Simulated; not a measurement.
# linear Te chain: one bond drawn out

Aim: how does the conductance of a linear Te chain fall as one bond is opened?

Calculated with an electronic-structure code; DFT PBE, plane waves, PAW; relaxation of a chain's period, in the first sound run; inputs show where later runs differ.

## (1) Starting point

The cell holds 1 atom: 1 Te. Its edges and angles: a = 7.500 Å, b = 7.500 Å, c = 2.567 Å, α = 90.0°, β = 90.0°, γ = 90.0°. Vacuum lies along a and b. The structure's axis is c.

## (2) Relaxation of atoms and period

Band widths follow the bond lengths, so the chain is relaxed first. The atoms and the third cell vector are free; the box across stays fixed as vacuum. Moments are seeded so that a magnetic state can form if it lies lower. A Fermi-Dirac smearing is set since the result may be a metal. The pressure printed is a third of the stress's trace over the whole box, vacuum included; only the stress along the axis is relaxed.

input.yaml reads:

```yaml
crystal:
  lattice:
    - [7.5, 0.0, 0.0]
    - [0.0, 7.5, 0.0]
    - [0.0, 0.0, 2.5668]
  atoms:
    - { symbol: Te, position: [0.5, 0.5, 0.0], spin: 0.3 }
magnetization:
  spin_polarized: true
kpoints:
  mp_grid: { grid: [1, 1, 32] }
scf:
  occupations: { method: fermi_dirac, width: 0.05 }
hamiltonian:
  xc: pbe
relax:
  cell: { fix: [a, b, alpha, beta, gamma] }
  max_steps: 60
```

On the command line:

```
$ dft run input.yaml --threads 4 --pin off --max-ram 8192MiB --backend cpu --events-out ev --progress --plain --runs-dir out
```

Numbers of over 12 decimals in the logs are rounded to 6 here.

Log:

```text
Engine: dft, aarch64-unknown-linux-gnu
Pseudopotentials: kind: paw
Pseudopotential: Te, paw, valence charge 16, recommended cutoff 420 eV (normal), Te.paw
Functional definition: PBE
  parameter kappa = 0.804
  parameter beta = 0.066725
  exchange = pbe_x(kappa = kappa, mu = beta*pi^2/3)
  correlation = pbe_c(beta = beta)
Crystal: 1 atoms, lattice volume = 144.383 Å³
Basis set: ecut = 420 eV, 2849 PW (Γ), exchange–correlation on 108×108×36 points (8 copies of the dense FFT grid, shifted against one another)
Bands: 13, of which v1, the nominal top of the filled ones, is band 8 counted from 1 (7 counted from 0)
Symmetry: 16 space group operations
Space group: P4/mmm (ITA 123), of the structure as read, at distance tolerance 5.2e-5 Å
Magnetic group: BNS 123.339 (UNI 999), of the structure as read, at distance tolerance 5.2e-5 Å
k-points: 17 of 32
Non-local potential: Te, projectors of the file, l = 0: 2, l = 1: 2, l = 2: 2, l = 3: 2
PAW form: soft (Blöchl's): semilocal exchange-correlation on the pseudo side does not see the compensation charge
PAW one-centre angular grid: Te, 590 points (default); XC on 64 Gauss nodes
Initial density: superposition of atomic densities (neutral atoms: chi_scale 0, normalization atom)
Starting moments: Σ|m| = 0.3 μB on 1 of 1 site
Initial wavefunctions: pseudopotential atomic-orbital guess
Functional: x = pbe(κ = 0.804, μ = 0.219515), c = pbe(β = 0.066725)
iter 1 solved again at ethr=1.43e-4 eV; its pass at ethr=3.10e-3 eV (dr2=2.30e-2 eV) is discarded
SCF iter   1: F=—  HF=-6979.100766 eV  |F-HF|=—  |Δ(HF+E_count)|=         —  Δρ=6.98e-3 (↑6.98e-3 ↓6.68e-3)  dr2=2.56e-2  dr2_m=5.82e-2  M=0.039 μB ∫|m|=0.039 μB  β_m=0.30  ethr=1.43e-4  ⟨swp⟩=1.6  Hψ=3747  notcnv=0
preconditioner: auto → Resta (q_TF=auto, 1.891 Å⁻¹)  ε∞=1.5  [insulator: Δε(μ)=0.305 eV  Ē_g=9.624 eV  σ=0.050 eV  W_gap=0.59  n_scr=20 (ndim 8)  ℏωp=7.0 eV  f_vac=0.655  D(μ)=0.84/eV (n_scr^D=4)  ε∞_Penn≈1.5  vacuum switching on, ρ_ref=6.7e-3 e/Å³]
spin=Collinear: Resta preconditioning applied to the charge; magnetization (m = ρ↑ − ρ↓) channel mixes plain (no charge-response kernel on spin).
SCF iter   2: F=—  HF=-6979.100862 eV  |F-HF|=—  |Δ(HF+E_count)|=   9.60e-5  Δρ=4.96e-3 (↑4.96e-3 ↓4.68e-3)  dr2=1.18e-2  dr2_m=2.90e-2  M=0.033 μB ∫|m|=0.033 μB  β_m=0.30  ethr=1.43e-4  ⟨swp⟩=2.0  Hψ=542  notcnv=0
SCF iter   3: F=—  HF=-6979.100476 eV  |F-HF|=—  |Δ(HF+E_count)|=   3.87e-4  Δρ=3.39e-3 (↑3.39e-3 ↓3.24e-3)  dr2=4.40e-4  dr2_m=1.45e-2  M=0.028 μB ∫|m|=0.028 μB  β_m=0.30  ethr=7.35e-5  ⟨swp⟩=2.3  Hψ=725  notcnv=0
SCF iter   4: F=—  HF=-6979.101673 eV  |F-HF|=—  |Δ(HF+E_count)|=   1.20e-3  Δρ=2.37e-3 (↑2.37e-3 ↓2.32e-3)  dr2=1.20e-4  dr2_m=7.26e-3  M=0.023 μB ∫|m|=0.023 μB  β_m=0.30  ethr=2.75e-6  ⟨swp⟩=2.1  Hψ=542  notcnv=0
SCF iter   5: F=—  HF=-6979.102360 eV  |F-HF|=—  |Δ(HF+E_count)|=   6.86e-4  Δρ=1.68e-3 (↑1.64e-3 ↓1.68e-3)  dr2=3.93e-6  dr2_m=3.65e-3  M=0.019 μB ∫|m|=0.019 μB  β_m=0.30  ethr=7.51e-7  ⟨swp⟩=1.9  Hψ=665  notcnv=0
SCF iter   6: F=—  HF=-6979.102724 eV  |F-HF|=—  |Δ(HF+E_count)|=   3.64e-4  Δρ=1.18e-3 (↑1.17e-3 ↓1.18e-3)  dr2=2.98e-7  dr2_m=1.84e-3  M=0.016 μB ∫|m|=0.016 μB  β_m=0.30  ethr=2.46e-8  ⟨swp⟩=2.4  Hψ=687  notcnv=0
SCF iter   7: F=—  HF=-6979.102919 eV  |F-HF|=—  |Δ(HF+E_count)|=   1.96e-4  Δρ=8.39e-4 (↑8.39e-4 ↓8.38e-4)  dr2=5.98e-8  dr2_m=9.30e-4  M=0.013 μB ∫|m|=0.013 μB  β_m=0.30  ethr=1.86e-9  ⟨swp⟩=2.5  Hψ=684  notcnv=0
Mixer restart at iter 7: flushing history
spin-set hold released at iteration 7 (site moments contracting): the magnetisation degrees of freedom join the quasi-Newton model from the next iteration; the mixer history was flushed
SCF iter   8: F=—  HF=-6979.103027 eV  |F-HF|=—  |Δ(HF+E_count)|=   1.08e-4  Δρ=5.98e-4 (↑5.98e-4 ↓5.98e-4)  dr2=2.98e-8  dr2_m=4.73e-4  M=0.011 μB ∫|m|=0.011 μB  β_m=0.65  ethr=3.74e-10  ⟨swp⟩=3.0  Hψ=816  notcnv=0
SCF iter   9: F=—  HF=-6979.103170 eV  |F-HF|=—  |Δ(HF+E_count)|=   1.43e-4  Δρ=4.30e-5 (↑4.30e-5 ↓4.30e-5)  dr2=7.15e-10  dr2_m=2.45e-6  M=0.003 μB ∫|m|=0.003 μB  β_m=0.82  ethr=1.87e-10  ⟨swp⟩=4.0  Hψ=922  notcnv=0
SCF iter  10: F=—  HF=-6979.103188 eV  |F-HF|=—  |Δ(HF+E_count)|=   1.73e-5  Δρ=2.13e-5 (↑2.13e-5 ↓2.12e-5)  dr2=3.88e-11  dr2_m=5.98e-7  M=0.002 μB ∫|m|=0.002 μB  β_m=0.91  ethr=4.47e-12  ⟨swp⟩=4.9  Hψ=1379  notcnv=0
SCF iter  11: F=—  HF=-6979.103190 eV  |F-HF|=—  |Δ(HF+E_count)|=   2.07e-6  Δρ=1.46e-6 (↑1.40e-6 ↓1.46e-6)  dr2=4.93e-11  dr2_m=2.70e-9  M=0.000 μB ∫|m|=0.000 μB  β_m=0.96  ethr=1.00e-12  ⟨swp⟩=5.0  Hψ=1385  notcnv=0
SCF iter  12: F=-6979.103190 eV  HF=-6979.103190 eV  |F-HF|=2.55e-11  |Δ(HF+E_count)|=   1.09e-8  Δρ=1.32e-7 (↑1.32e-7 ↓1.28e-7)  dr2=3.95e-11  dr2_m=1.44e-11  M=0.000 μB ∫|m|=0.000 μB  ethr=1.00e-12  ⟨swp⟩=4.0  Hψ=1199  notcnv=0
WARN: the starting moments were not kept: the SCF closed with an absolute magnetisation of 5.2e-6 μB, where they sum to 0.3 μB in size (1 site). That is at most 0.1 of that sum. Measured as dr2_m measures the in/out step, that magnetisation stands 3.4e-12 eV from none, at or under the dr2_threshold of 1.0e-7 eV: it is no larger than a step whose dr2_m would equal this threshold. The system may hold no moment; this SC [...]
SCF 1 converged in 12 iterations: F = -6979.103190 eV  dr2 = 3.95e-11
  greatest PAW one-centre occupation: 0.998 electrons in one spin orbital (limit 2), on the Te atom at site 0 (counted from 0), in its partial waves of l = 2
relax step   1: F+E_penalty+E_count = -6979.10318964 eV  Δ(F+E_penalty+E_count) = +0.000e0 eV  max|allowed force component| = 0.000e0 eV/Å  Δτ_max = 0.0000 Å  P = +2.470 GPa  Ω = 144.383 Å³  fix = [a, b, alpha, beta, gamma]  reactions: a +0.160, b +0.160 GPa  (12 SCF iters, dr2 threshold 1.00e-7 eV, accepted)
Crystal: 1 atoms, lattice volume = 151.421 Å³
Basis set: ecut = 420 eV, 3017 PW (Γ), exchange–correlation on 108×108×36 points (8 copies of the dense FFT grid, shifted against one another)
Initial density: handed on by an earlier stage of this run
Starting moments: Σ|m| = 0.3 μB on 1 of 1 site; this step starts from the density that it was given
Initial wavefunctions: those handed on with the density
iter 1 solved again at ethr=5.26e-5 eV; its pass at ethr=3.10e-3 eV (dr2=8.42e-3 eV) is discarded
SCF iter   1: F=—  HF=-6979.292164 eV  |F-HF|=—  |Δ(HF+E_count)|=         —  Δρ=9.85e-4 (↑7.13e-4 ↓9.85e-4)  dr2=8.82e-3  dr2_m=1.01e-4  M=-0.001 μB ∫|m|=0.002 μB  β_m=0.30  ethr=5.26e-5  ⟨swp⟩=1.9  Hψ=3616  notcnv=0
[...]
iter 5 did not close the SCF: its close was put off for a magnetic moment that had not settled (scf_convergence_deferred on its scf_iter line)
SCF iter   5: F=-6979.304686 eV  HF=-6979.304686 eV  |F-HF|=4.37e-9  |Δ(HF+E_count)|=   1.63e-7  Δρ=1.31e-6 (↑1.31e-6 ↓9.02e-7)  dr2=8.69e-9  dr2_m=7.81e-10  M=-0.000 μB ∫|m|=0.000 μB  β_m=0.77  ethr=5.24e-10  ⟨swp⟩=2.5  Hψ=1489  notcnv=0
iter 6 did not close the SCF: its close was put off for a magnetic moment that had not settled (scf_convergence_deferred on its scf_iter line)
SCF iter   6: F=-6979.304686 eV  HF=-6979.304686 eV  |F-HF|=1.58e-10  |Δ(HF+E_count)|=   1.55e-9  Δρ=3.05e-7 (↑3.05e-7 ↓2.50e-7)  dr2=4.74e-11  dr2_m=9.85e-11  M=-0.000 μB ∫|m|=0.000 μB  β_m=0.88  ethr=5.43e-11  ⟨swp⟩=2.0  Hψ=1369  notcnv=0
SCF iter   7: F=-6979.304686 eV  HF=-6979.304686 eV  |F-HF|=1.73e-11  |Δ(HF+E_count)|=  2.80e-10  Δρ=8.96e-8 (↑7.06e-8 ↓8.96e-8)  dr2=1.28e-12  dr2_m=8.70e-12  M=-0.000 μB ∫|m|=0.000 μB  ethr=1.00e-12  ⟨swp⟩=1.0  Hψ=1177  notcnv=0
the starting moments were not kept: the SCF closed with an absolute magnetisation of 7.6e-6 μB, where they sum to 0.3 μB in size (1 site). That is at most 0.1 of that sum. Measured as dr2_m measures the in/out step, that magnetisation stands 8.1e-12 eV from none, at or under the dr2_threshold of 1.0e-7 eV: it is no larger than a step whose dr2_m would equal this threshold.
SCF 3 converged in 7 iterations: F = -6979.304686 eV  dr2 = 1.28e-12
relax step   3: F+E_penalty+E_count = -6979.30468618 eV  Δ(F+E_penalty+E_count) = -1.618e-2 eV  max|allowed force component| = 0.000e0 eV/Å  Δτ_max = 0.0000 Å  P = +0.279 GPa  Ω = 153.754 Å³  energy of the carried Pulay correction = -3.881e-4 eV  fix = [a, b, alpha, beta, gamma]  reactions: a +0.163, b +0.163 GPa  (7 SCF iters, dr2 threshold 1.00e-7 eV, accepted)
[...]
relax step   4: F+E_penalty+E_count = -6979.30642268 eV  Δ(F+E_penalty+E_count) = -1.737e-3 eV  max|allowed force component| = 0.000e0 eV/Å  Δτ_max = 0.0000 Å  P = +0.118 GPa  Ω = 154.829 Å³  energy of the carried Pulay correction = -4.315e-4 eV  fix = [a, b, alpha, beta, gamma]  reactions: a +0.163, b +0.163 GPa  (7 SCF iters, dr2 threshold 1.00e-7 eV, accepted)
Basis set: ecut = 420 eV, 3089 PW (Γ), exchange–correlation on 108×108×40 points (8 copies of the dense FFT grid, shifted against one another)
Initial wavefunctions: pseudopotential atomic-orbital guess (no wavefunctions were taken with the density)
iter 1 solved again at ethr=9.52e-7 eV; its pass at ethr=3.10e-3 eV (dr2=1.52e-4 eV) is discarded
SCF iter   1: F=—  HF=-6979.305131 eV  |F-HF|=—  |Δ(HF+E_count)|=         —  Δρ=7.91e-5 (↑7.91e-5 ↓7.91e-5)  dr2=1.04e-6  dr2_m=2.64e-12  M=-0.000 μB ∫|m|=0.000 μB  β_m=0.30  ethr=9.52e-7  ⟨swp⟩=3.1  Hψ=4196  notcnv=0
preconditioner: auto → none  [insulator: Δε(μ)=0.204 eV  Ē_g=10.476 eV  σ=0.050 eV  W_gap=0.68  n_scr=12 (ndim 8)  ℏωp=7.3 eV  f_vac=0.663  D(μ)=1.15/eV (n_scr^D=4)  ε∞_Penn≈1.5]
SCF iter   2: F=—  HF=-6979.306071 eV  |F-HF|=—  |Δ(HF+E_count)|=   9.40e-4  Δρ=5.53e-5 (↑5.53e-5 ↓5.53e-5)  dr2=4.71e-7  dr2_m=1.87e-12  M=-0.000 μB ∫|m|=0.000 μB  β_m=0.57  ethr=6.50e-9  ⟨swp⟩=3.0  Hψ=748  notcnv=0
SCF iter   3: F=—  HF=-6979.306760 eV  |F-HF|=—  |Δ(HF+E_count)|=   6.89e-4  Δρ=6.16e-6 (↑6.16e-6 ↓6.16e-6)  dr2=1.41e-8  dr2_m=4.85e-13  M=-0.000 μB ∫|m|=0.000 μB  β_m=0.61  ethr=2.94e-9  ⟨swp⟩=2.2  Hψ=870  notcnv=0
SCF iter   4: F=—  HF=-6979.306766 eV  |F-HF|=—  |Δ(HF+E_count)|=   6.56e-6  Δρ=1.22e-6 (↑1.22e-6 ↓1.22e-6)  dr2=8.18e-10  dr2_m=2.11e-13  M=-0.000 μB ∫|m|=0.000 μB  β_m=0.66  ethr=8.79e-11  ⟨swp⟩=3.1  Hψ=804  notcnv=0
SCF iter   5: F=—  HF=-6979.306796 eV  |F-HF|=—  |Δ(HF+E_count)|=   3.01e-5  Δρ=2.04e-7 (↑1.97e-7 ↓2.04e-7)  dr2=5.96e-10  dr2_m=7.67e-14  M=-0.000 μB ∫|m|=0.000 μB  β_m=0.83  ethr=5.11e-12  ⟨swp⟩=3.2  Hψ=688  notcnv=0
SCF iter   6: F=—  HF=-6979.306796 eV  |F-HF|=—  |Δ(HF+E_count)|=   1.71e-8  Δρ=2.04e-7 (↑2.04e-7 ↓2.04e-7)  dr2=1.16e-9  dr2_m=9.34e-17  M=-0.000 μB ∫|m|=0.000 μB  β_m=0.65  ethr=3.73e-12  ⟨swp⟩=2.7  Hψ=591  notcnv=0
SCF iter   7: F=—  HF=-6979.306796 eV  |F-HF|=—  |Δ(HF+E_count)|=   1.73e-9  Δρ=7.11e-8 (↑7.11e-8 ↓6.95e-8)  dr2=1.34e-10  dr2_m=3.36e-15  M=-0.000 μB ∫|m|=0.000 μB  β_m=0.79  ethr=3.73e-12  ⟨swp⟩=2.0  Hψ=544  notcnv=0
SCF iter   8: F=-6979.306796 eV  HF=-6979.306796 eV  |F-HF|=3.64e-12  |Δ(HF+E_count)|=  1.11e-10  Δρ=1.64e-8 (↑1.64e-8 ↓1.47e-8)  dr2=5.99e-12  dr2_m=2.77e-15  M=-0.000 μB ∫|m|=0.000 μB  ethr=1.00e-12  ⟨swp⟩=5.0  Hψ=1788  notcnv=0
the starting moments were not kept: the SCF closed with an absolute magnetisation of 1.4e-7 μB, where they sum to 0.3 μB in size (1 site). That is at most 0.1 of that sum. Measured as dr2_m measures the in/out step, that magnetisation stands 3.0e-15 eV from none, at or under the dr2_threshold of 1.0e-11 eV: it is no larger than a step whose dr2_m would equal this threshold.
SCF 5 converged in 8 iterations: F = -6979.306796 eV  dr2 = 5.99e-12
relax step   5: F+E_penalty+E_count = -6979.30679614 eV  Δ(F+E_penalty+E_count) = -3.735e-4 eV  max|allowed force component| = 0.000e0 eV/Å  Δτ_max = 0.0000 Å  P = +0.117 GPa  Ω = 154.829 Å³  fix = [a, b, alpha, beta, gamma]  reactions: a +0.162, b +0.162 GPa  stress off target by 2.77e-2 GPa on what of the cell is left free  SCF on the basis re-selected at this cell (its energy is not comparable with the rows above)  (8 SCF iters)
basis re-selected at this cell: Δ(F+E_penalty+E_count) = -3.735e-4 eV, ΔP = -0.001 GPa vs the last step (what re-selecting the basis moved, of the pressure what is left beyond the Pulay correction that the steps carried, after the strain that the cell walked since its last selection, with what the two solves' SCF thresholds leave and, on support functions, any second-order correction that the steps lacked; it is no measure of the basis error at this ecutwfc). The dense FFT grid was sized anew with the basis: this SCF ran on 54×54×20 points, the steps before it on 54×54×18, so part of this shift can come from that change (see relax.cell in the input reference). [rest of the remark cut]
SCF converged after 8 iterations
Magnetization: -0.0000 μB (8.0000 up, 8.0000 down)
Absolute magnetization: 0.0000 μB (∫|ρ↑−ρ↓|, with the PAW one-centre terms)
Spin contamination: 0.0000 ħ² per cell (⟨S²⟩ above its minimum at these occupations)
Per-site moments (μB) at R_I (Å): [(-7.242876364861259e-8, 1.135416)]
Free energy (F): -6979.306796 eV
Harris-Foulkes:  -6979.306796 eV  (|F-HF|=3.64e-12)
Internal energy: -6979.297667 eV  (E = F + TS)
E sigma→0 (E₀):  -6979.302232 eV
Entropy (-TS):   -0.009129 eV (-9.129 meV/atom)
Fermi energy:    -2.186168 eV
--- Per-component energies (eV) ---
  E_band       = -431.600303
  E_kinetic    = 179.384717
  E_local      = -3171.790997  (includes V_loc(G=0)·N_el)
  E_nonlocal   = -310.261516
  E_hartree    = 1676.653073
  E_xc         = -123.077775
  E_vxc        = -102.387039  (∫ρ·V_xc dr)
  E_paw        = -4662.257691  (= ΣΔE_a)
  E_vpaw       = -379.851263  (= ΣTr[D̂ρ^β])
  E_aug_tail   = -0.000192  (compensation charges beyond the density's cutoff)
  E_ewald      = -567.947285
  E_smearing   = -0.009129  (= −TS)
  E_closure    = -0.000000  (closes the sum)
  Σ components = -6979.306796   (vs F -6979.306796, Δ=0.00e0)
--- Forces (eV/Å), atoms counted from 1 ---
  atom   1  Te     0.00000000     0.00000000     0.00000000
  max |Σ_I F_I| component: 0.00e0 eV/Å
--- Stress (GPa, compression-positive) ---
        0.161883       0.000000       0.000000
        0.000000       0.161883       0.000000
        0.000000       0.000000       0.027726
  P = ⅓ Tr σ = 0.1172 GPa (1.172 kbar)
--- Relaxed structure (4 steps of the walk, 4 accepted, 1 SCFs on fresh bases) ---
  F+E_penalty+E_count = -6979.30679614 eV   max|allowed force component| = 0.000e0 eV/Å   (the final SCF, on the basis selected at the relaxed cell)
  cell:  # Å, volume = 154.8295 Å³
    - [7.5, 0.0, 0.0]
    - [0.0, 7.5, 0.0]
    - [0.0, 0.0, 2.752524]
  atoms:
    - { symbol: Te, position: [0.5, 0.5, 0.0] }
```

Elapsed: 5.4 s, on 4 threads of Arm Neoverse V2, shared host; peak memory 0.42 GiB.

Relaxation path:

```tsv
step	energy less that of the first step (eV)	largest force component (eV/Å)	pressure (GPa)	volume (Å³)
1	0.0000	0.0000	2.47	144.38
2	-0.1853	0.0000	0.70	151.42
3	-0.2015	0.0000	0.28	153.75
4	-0.2032	0.0000	0.12	154.83
5*	-0.2036	0.0000	0.12	154.83
```

Relaxation steps marked * repeat the geometry before them on a plane-wave basis chosen anew for their cell, so energy and pressure can jump there.

```tsv
cell as run	before	after	change
c (Å)	2.567	2.753	+7.2 %
```

The relaxed structure:

```
Te
1.0
     7.50000    0.00000    0.00000
     0.00000    7.50000    0.00000
     0.00000    0.00000    2.75252
Te
1
Direct
  0.50000 0.50000 0.00000
```

This step gave:

```
energy at zero smearing    : -6979.3022 eV
cell length along the wire : 2.753 Å
```

The cell's length comes to 2.753 Å with no moment.

## (3) The wire at its relaxed period

This step: DFT PBE, plane waves, PAW; channels and complex bands of a perfect chain.

At the relaxed period the Bloch states of the perfect chain are found at each energy: those that move forward count the open channels, and those that decay describe how a disturbance dies away inside the wire itself. An energy step of 0.035 eV is under the 0.039 eV that the program asks for its thermal average at 300 K.

input.yaml reads:

```yaml
crystal:
  lattice:
    - [7.5, 0.0, 0.0]
    - [0.0, 7.5, 0.0]
    - [0.0, 0.0, 2.7525237818]
  atoms:
    - { symbol: Te, position: [0.5, 0.5, 0.0] }
kpoints:
  mp_grid: { grid: [1, 1, 30] }
scf:
  occupations: { method: fermi_dirac, width: 0.05 }
hamiltonian:
  xc: pbe
output:
  transmission:
    e_range: [-2, 2]
    de: 0.035
    kmesh: [1, 1]
    reduced_basis: true
    leads: [[0, 0]]
```

Log:

```text
[...]
Crystal: 1 atoms, lattice volume = 154.829 Å³
Basis set: ecut = 420 eV, 3089 PW (Γ)
Bands: 12, of which v1, the nominal top of the filled ones, is band 8 counted from 1 (7 counted from 0)
Symmetry: 16 space group operations
[...]
k-points: 16 of 30
[...]
SCF iter   1: F=—  HF=-6979.311880 eV  |F-HF|=—  |Δ(HF+E_count)|=         —  Δρ=1.61e-3  dr2=1.79e-2  ethr=1.77e-3  ⟨swp⟩=6.6  Hψ=1391  notcnv=0
[...]
SCF iter   6: F=-6979.310277 eV  HF=-6979.310277 eV  |F-HF|=1.72e-8  |Δ(HF+E_count)|=   2.04e-8  Δρ=4.12e-6  dr2=4.50e-8  ethr=6.25e-10  ⟨swp⟩=3.9  Hψ=968  notcnv=0
SCF 1 converged in 6 iterations: F = -6979.310277 eV  dr2 = 4.50e-8
[...]
transmission: 4 of 24 steps passed
transmission: 8 of 24 steps passed
[...]
transmission: 24 of 24 steps passed
SCF converged after 6 iterations
Free energy (F): -6979.310277 eV
[...]
Internal energy: -6979.301903 eV  (E = F + TS)
E sigma→0 (E₀):  -6979.306090 eV
Entropy (-TS):   -0.008374 eV (-8.374 meV/atom)
Fermi energy:    -2.233113 eV
[...]
--- Band table (eV; the first three rows and the last of 16) ---
  k-point 0: bands = [... 4 lower, -38.7738, -14.3834, -4.6044, -4.6044, 1.3441, 2.8187, 3.9365, 4.6527]
  k-point 1: bands = [... 4 lower, -38.7737, -14.3614, -4.5824, -4.5824, 1.3651, 2.8403, 3.9575, 4.5563]
  k-point 2: bands = [... 4 lower, -38.7735, -14.2954, -4.5167, -4.5167, 1.4276, 2.9050, 3.8120, 4.0207]
  k-point 15: bands = [... 4 lower, -38.7656, -10.3921, -7.4166, -1.4494, -1.4494, 3.9112, 3.9112, 6.1911]
--- Transmission ---
  basis      : 497 plane waves across, 4 finite elements along
  points     : 1, standing for a mesh of 1 x 1
  filling    : by the input's occupations and mesh, since the crystals that have channels conduct as metals do. If one of these is a semiconductor, that mesh has misplaced its level
  energies   : 115 from -2.000000 to 1.990000 eV about the Fermi level, 0.035000 eV apart; the leads are filled to 0.000000 eV, and channels, transmission and decay are at -0.005000 eV
  crystal 0  : Te1, at the sites [0, 0], period 2.7525 Å: whole cells are its period
    offset         : up to 0.0000 Å between an atom of the period and one for which it stands
    filled         : 61.4 meV under the level at which it is neutral
    channels       : 3.000000e0 a spin
    conductance    : 4.1323e14 S/m² at 300 K; may be off by some 0.0 % by where its bands' edges are placed, 0.0 % from the distance to neutral
```

Run time: 6.4 s. Hardware: 4 threads; peak memory 0.45 GiB; 21 s of CPU time.

This step gave:

- energy at zero smearing: -6979.3061 eV
- channels at the energy nearest the Fermi level, one spin: 3
- conductance of the lead as this run defines it: 3.000 G₀
- band gap: 0 eV

Open channels of the lead, one spin against energy, zero at the Fermi level:

```tsv
energy (eV)	open channels of the lead, one spin
-2.000	3
-1.895	3
-1.790	3
-1.685	3
-1.615	3
-1.510	3
-1.405	3
-1.300	3
-1.195	3
-1.090	3
-0.985	3
-0.915	3
-0.810	3
-0.705	3
-0.600	3
-0.495	3
-0.390	3
-0.285	3
-0.215	3
-0.110	3
-0.005	3
0.100	3
0.205	3
0.310	3
0.415	3
0.485	3
0.590	3
0.695	3
0.800	1
0.905	1
1.010	1
1.115	1
1.185	1
1.290	1
1.395	1
1.500	1
1.605	1
1.710	1
1.815	1
1.885	1
```

The slowest values at each energy, most degenerate partners merged, listed up to 1.5 1/Å. Table of Im kz of the slowest decaying states by energy, zero at the Fermi level:

```tsv
energy (eV)	decay 1 (Å⁻¹)	decay 2 (Å⁻¹)	decay 3 (Å⁻¹)	decay 4 (Å⁻¹)
-2.000	1.22	1.37	1.50	1.50
-1.790	1.20	1.35	1.48	1.48
-1.615	1.18	1.34	1.46	1.47
-1.405	1.16	1.32	1.44	1.45
-1.195	1.13	1.29	1.42	1.43
-0.985	1.11	1.27	1.40	1.41
-0.810	1.09	1.25	1.38	1.40
-0.600	1.06	1.23	1.36	1.38
-0.390	1.03	1.21	1.34	1.36
-0.215	1.01	1.19	1.32	1.35
-0.005	0.981	1.16	1.30	1.33
0.205	0.952	1.14	1.28	1.31
0.415	0.922	1.11	1.26	1.29
0.590	0.896	1.09	1.24	1.27
0.800	0.0370	0.864	1.07	1.21
1.010	0.134	0.831	1.04	1.19
1.185	0.173	0.802	1.02	1.17
1.395	0.207	0.766	0.990	1.14
1.605	0.232	0.728	0.961	1.12
1.815	0.251	0.688	0.931	1.09
```

By hand: the program gives 4.1323 × 10^14 S/m² over the cell's cross-section of 56.25 Å² = 5.625 × 10^-19 m², so one cell conducts 2.324 × 10^-4 S. Divided by G0 = 2e²/h = 7.748 × 10^-5 S this is 3.00 G0, a resistance of 4.30 kΩ.

At the computed energy nearest the Fermi level there are 3 channels a spin, and the thermal average gives 3.00 G₀.

[end of part 1 of 4]

[Logs are printed without paths, hosts, clocks, repeated set-up lines and the standing remarks that a program may print on its own settings, such as how far it seeks lower states.]

[Hosts, paths, dates, database ids (printed as entryN), source tags and the programs' standing remarks are cut or masked in the printed files.]
